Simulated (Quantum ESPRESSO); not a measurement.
# Thickness dependence of 2H-WSSe, part 3 of 8

Wanted: polarisability and band edges of 2H-WSSe, layer by layer.

Quantum ESPRESSO 7.5; plane-wave DFT, PBE, GBRV ultrasoft pseudopotentials.

So far. Step 2 (Relaxing cell and ions, 1 layer):  The last row is no step: it is a fresh SCF in the final cell with a new plane-wave basis, +1 meV from the row before. Step 3 (SCF with pw.x, 1 layer: no field): The run needed 12 iterations to bring the estimated error under 1e-09 Ry; the largest force on any atom, held or free, is 0.12 eV/Å.

### 6. Self-consistent run, 1 layer: field −0.1 V/Å

The field is reversed. With a mirror plane this checks symmetry and convergence alone; for a polar sheet it tests linearity.

The input, n1.f2.in:

```
&control
  prefix = 'n1.f2'
  outdir = './out'
  pseudo_dir = './pseudo'
  calculation = 'scf'
  tprnfor = .true.
  tefield = .true.
  dipfield = .true.
/
&system
  ibrav = 0
  nat = 3
  ntyp = 3
  ecutwfc = 40
  ecutrho = 200
  occupations = 'smearing'
  smearing = 'fd'
  degauss = 0.004
  edir = 3
  emaxpos = 0.97
  eopreg = 0.04
  eamp = -0.00194469
  nbnd = 17
/
&electrons
  conv_thr = 1e-09
  mixing_beta = 0.4
  electron_maxstep = 120
  mixing_mode = 'plain'
  startingpot = 'file'
/
ATOMIC_SPECIES
  Se  78.9710  se_pbe_v1.uspp.F.UPF
  W   183.8400  w_pbe_v1.2.uspp.F.UPF
  S   32.0600  s_pbe_v1.4.uspp.F.UPF
CELL_PARAMETERS angstrom
  3.22149388500000 0.00000000000000 0.00000000000000
  -1.61074694300000 2.78989554300000 0.00000000000000
  0.00000000000000 0.00000000000000 20.60481280800000
ATOMIC_POSITIONS crystal
  Se  0.333333333300 0.666666666700 0.421149790100
  W   0.000000000000 0.000000000000 0.504593355600
  S   0.333333333300 0.666666666700 0.579513564500
K_POINTS automatic
  12 12 1 0 0 0
```

On the command line:

```
cp -r out/n1.f0.save out/n1.f2.save
OMP_NUM_THREADS=1 mpirun -n 4 pw.x -nk 4 -in n1.f2.in > n1.f2.out
```

Log:

```text
[banner, memory and clock lines left out]
Program PWSCF v.7.5 starts
[citation notice left out]

[...]
bravais-lattice index     =            0
     lattice parameter (alat)  =       6.0877  a.u.
     unit-cell volume          =    1249.7137 (a.u.)^3
     number of atoms/cell      =            3
     number of atomic types    =            3
     number of electrons       =        26.00
     number of Kohn-Sham states=           17
     kinetic-energy cutoff     =      40.0000  Ry
     charge density cutoff     =     200.0000  Ry
     scf convergence threshold =      1.0E-09
     mixing beta               =       0.4000
     number of iterations used =            8  plain     mixing
     Exchange-correlation=  SLA  PW   PBX  PBC
                           (   1   4   3   4   0   0   0)

[...]
PseudoPot. # 1 for Se read from file:
     ./pseudo/se_pbe_v1.uspp.F.UPF
     Pseudo is Ultrasoft + core correction, Zval =  6.0
     Generated by new atomic code, or converted to UPF format
     Using radial grid of  877 points,  6 beta functions with:
                l(1) =   0
                l(2) =   0
                l(3) =   1
                l(4) =   1
                l(5) =   2
                l(6) =   2
     Q(r) pseudized with  8 coefficients,  rinner =    1.300   1.300   1.300
                                                       1.300   1.300

     PseudoPot. # 2 for W  read from file:
     ./pseudo/w_pbe_v1.2.uspp.F.UPF
     Pseudo is Ultrasoft + core correction, Zval = 14.0
     Generated by new atomic code, or converted to UPF format
     Using radial grid of  923 points,  8 beta functions with:
                l(1) =   0
                l(2) =   0
                l(3) =   0
                l(4) =   1
                l(5) =   1
                l(6) =   2
                l(7) =   2
                l(8) =   3
     Q(r) pseudized with  6 coefficients,  rinner =    1.350   1.350   1.350
                                                       1.350   1.350   1.350
                                                       1.350

     PseudoPot. # 3 for S  read from file:
     ./pseudo/s_pbe_v1.4.uspp.F.UPF
     Pseudo is Ultrasoft + core correction, Zval =  6.0
     Generated by new atomic code, or converted to UPF format
     Using radial grid of  907 points,  6 beta functions with:
                l(1) =   0
                l(2) =   0
                l(3) =   1
                l(4) =   1
                l(5) =   2
                l(6) =   2
     Q(r) pseudized with  8 coefficients,  rinner =    1.300   1.300   1.300
                                                       1.300   1.300

     atomic species   valence    mass     pseudopotential
     Se                6.00    78.97100     Se( 1.00)
     W                14.00   183.84000     W ( 1.00)
     S                 6.00    32.06000     S ( 1.00)

     No symmetry found

[...]
number of k points=    74  Fermi-Dirac smearing, width (Ry)=  0.0040
[...]
Dense  grid:    59797 G-vectors     FFT dimensions: (  27,  27, 180)

     Smooth grid:    42769 G-vectors     FFT dimensions: (  25,  25, 160)

     The initial density is read from file :
     ./out/n1.f2.save/charge-density

     negative rho (up, down):  6.850E-02 0.000E+00

     Adding external electric field

     Computed dipole along edir(3) :
        Dipole               -0.0693 Ry au,         -0.1762 Debye
        Dipole field         -0.0007 Ry au,

        E field amplitude [Ha a.u.]: -1.9447E-03
        Potential amp.       -0.0933 Ry
        Total length         37.3800 bohr

     Starting wfcs are   21 randomized atomic wfcs

     per-process dynamical memory:    73.6 Mb

     Self-consistent Calculation

     iteration #  1     ecut=    40.00 Ry     beta= 0.40
     Davidson diagonalization with overlap
     ethr =  1.00E-05,  avg # of iterations =  9.8

     negative rho (up, down):  6.856E-02 0.000E+00

     Adding external electric field

     Computed dipole along edir(3) :
        Dipole               -0.2493 Ry au,         -0.6338 Debye
        Dipole field         -0.0025 Ry au,

        E field amplitude [Ha a.u.]: -1.9447E-03
        Potential amp.        0.0421 Ry
        Total length         37.3800 bohr

     total energy              =    -226.98253233 Ry
     estimated scf accuracy    <       0.00856517 Ry

     iteration #  2     ecut=    40.00 Ry     beta= 0.40
[...]
negative rho (up, down):  6.855E-02 0.000E+00

[...]
Dipole               -0.1174 Ry au,         -0.2985 Debye
[...]
E field amplitude [Ha a.u.]: -1.9447E-03
[...]
total energy              =    -226.97947268 Ry
     estimated scf accuracy    <       0.09570718 Ry

     iteration #  3     ecut=    40.00 Ry     beta= 0.40
[...]
negative rho (up, down):  6.855E-02 0.000E+00

[...]
Dipole               -0.1162 Ry au,         -0.2954 Debye
[...]
E field amplitude [Ha a.u.]: -1.9447E-03
[...]
total energy              =    -226.98712315 Ry
     estimated scf accuracy    <       0.00005848 Ry

     iteration #  4     ecut=    40.00 Ry     beta= 0.40
[...]
negative rho (up, down):  6.854E-02 0.000E+00

[...]
Dipole               -0.1175 Ry au,         -0.2986 Debye
[...]
E field amplitude [Ha a.u.]: -1.9447E-03
[...]
total energy              =    -226.98719092 Ry
     estimated scf accuracy    <       0.00002185 Ry

     iteration #  5     ecut=    40.00 Ry     beta= 0.40
[...]
negative rho (up, down):  6.852E-02 0.000E+00

[...]
Dipole               -0.1191 Ry au,         -0.3027 Debye
[...]
E field amplitude [Ha a.u.]: -1.9447E-03
[...]
total energy              =    -226.98719147 Ry
     estimated scf accuracy    <       0.00000744 Ry

     iteration #  6     ecut=    40.00 Ry     beta= 0.40
[...]
negative rho (up, down):  6.851E-02 0.000E+00

[...]
Dipole               -0.1197 Ry au,         -0.3042 Debye
[...]
E field amplitude [Ha a.u.]: -1.9447E-03
[...]
total energy              =    -226.98719216 Ry
     estimated scf accuracy    <       0.00000017 Ry

     iteration #  7     ecut=    40.00 Ry     beta= 0.40
[...]
negative rho (up, down):  6.850E-02 0.000E+00

[...]
Dipole               -0.1196 Ry au,         -0.3039 Debye
[...]
E field amplitude [Ha a.u.]: -1.9447E-03
[...]
total energy              =    -226.98719245 Ry
     estimated scf accuracy    <       0.00000007 Ry

     iteration #  8     ecut=    40.00 Ry     beta= 0.40
[...]
negative rho (up, down):  6.850E-02 0.000E+00

[...]
Dipole               -0.1196 Ry au,         -0.3039 Debye
[...]
E field amplitude [Ha a.u.]: -1.9447E-03
[...]
total energy              =    -226.98719245 Ry
     estimated scf accuracy    <       0.00000001 Ry

     iteration #  9     ecut=    40.00 Ry     beta= 0.40
[...]
negative rho (up, down):  6.850E-02 0.000E+00

[...]
Dipole               -0.1195 Ry au,         -0.3039 Debye
[...]
E field amplitude [Ha a.u.]: -1.9447E-03
[...]
total energy              =    -226.98719246 Ry
     estimated scf accuracy    <          1.6E-09 Ry

     iteration # 10     ecut=    40.00 Ry     beta= 0.40
[...]
negative rho (up, down):  6.850E-02 0.000E+00

[...]
Dipole               -0.1196 Ry au,         -0.3040 Debye
[...]
E field amplitude [Ha a.u.]: -1.9447E-03
[...]
End of self-consistent calculation

          k = 0.0000 0.0000 0.0000 (  5287 PWs)   bands (ev):

   -74.3836 -38.6325 -38.4726 -38.4726 -15.2156 -13.7215  -6.6690  -3.0226
    -3.0226  -2.6792  -1.5815  -1.5815  -0.5365   2.5940   2.5940   2.8494
     2.8494

          k = 0.0000 0.0962 0.0000 (  5327 PWs)   bands (ev):

   -74.3827 -38.6292 -38.4928 -38.4774 -15.1046 -13.6708  -6.5318  -3.3699
    -2.9406  -2.8153  -1.7352  -1.6183  -0.5709   2.3980   2.4815   2.6408
     2.8738

[...]
the Fermi energy is     0.4903 ev

!    total energy              =    -226.98719246 Ry
     estimated scf accuracy    <          2.4E-10 Ry
     smearing contrib. (-TS)   =      -0.00000000 Ry
     internal energy E=F+TS    =    -226.98719246 Ry

     The total energy is F=E-TS. E is the sum of the following terms:
     one-electron contribution =   -1114.11079579 Ry
     hartree contribution      =     557.06517903 Ry
     xc contribution           =     -79.47161738 Ry
     ewald contribution        =     409.53036305 Ry
     electric field correction =      -0.00032137 Ry

     convergence has been achieved in  10 iterations

     negative rho (up, down):  6.850E-02 0.000E+00

     Forces acting on atoms (cartesian axes, Ry/au):

     atom    1 type  1   force =    -0.00000009   -0.00000002   -0.00484585
     atom    2 type  2   force =     0.00000022   -0.00000000    0.00049469
     atom    3 type  3   force =    -0.00000012    0.00000002    0.00435117

     Total force =     0.006531     Total SCF correction =     0.000106

[...]
```

Wall time 31 s (4 MPI ranks of Arm Neoverse V2, shared host); peak memory 0.56 GiB.

Read from the output:

- free energy: -3088.3181 eV
- Fermi energy: 0.4903 eV
- dipole along the normal: -0.06329 e·Å
- valence top, on the run's zero: -0.3704 eV
- conduction bottom, on the run's zero: 1.422 eV
- gap by band count: 1.793 eV

### 7. Electrostatic potential, 1 layer

The input, n1.f1.pot.in:

```
&inputpp
  prefix = 'n1.f1'
  outdir = './out'
  filplot = 'n1.f1.pot.dat'
  plot_num = 11
/
```

On the command line:

```
OMP_NUM_THREADS=1 mpirun -n 4 pp.x -in n1.f1.pot.in > n1.f1.pot.out
```

Run time: 1.1 s. Hardware: 4 MPI ranks; peak memory 0.14 GiB; 4 s of CPU time.

Read from the output:

* slope of the potential above: 0.1000 eV/Å
* upper vacuum line continued to the top atoms, over the valence top: 5.660 eV
* slope of the potential below: 0.09995 eV/Å
* lower vacuum line continued to the bottom atoms, over the valence top: 5.133 eV

The slope in the vacuum is 0.100 eV/Å for an applied 0.10 V/Å, as it should be.

[end of part 3 of 8]

[Logs are printed without paths, hosts, clocks, repeated set-up lines and the standing remarks that a program may print on its own settings, such as how far it seeks lower states.]

[Hosts, paths, dates, database ids (printed as entryN), source tags and the programs' standing remarks are cut or masked in the printed files.]

[Maps of the electrostatic potential energy from the unnamed code leave out the sawtooth potential of an applied field or a dipole correction, so their vacuum need not be flat; planar profiles and work functions include it.]
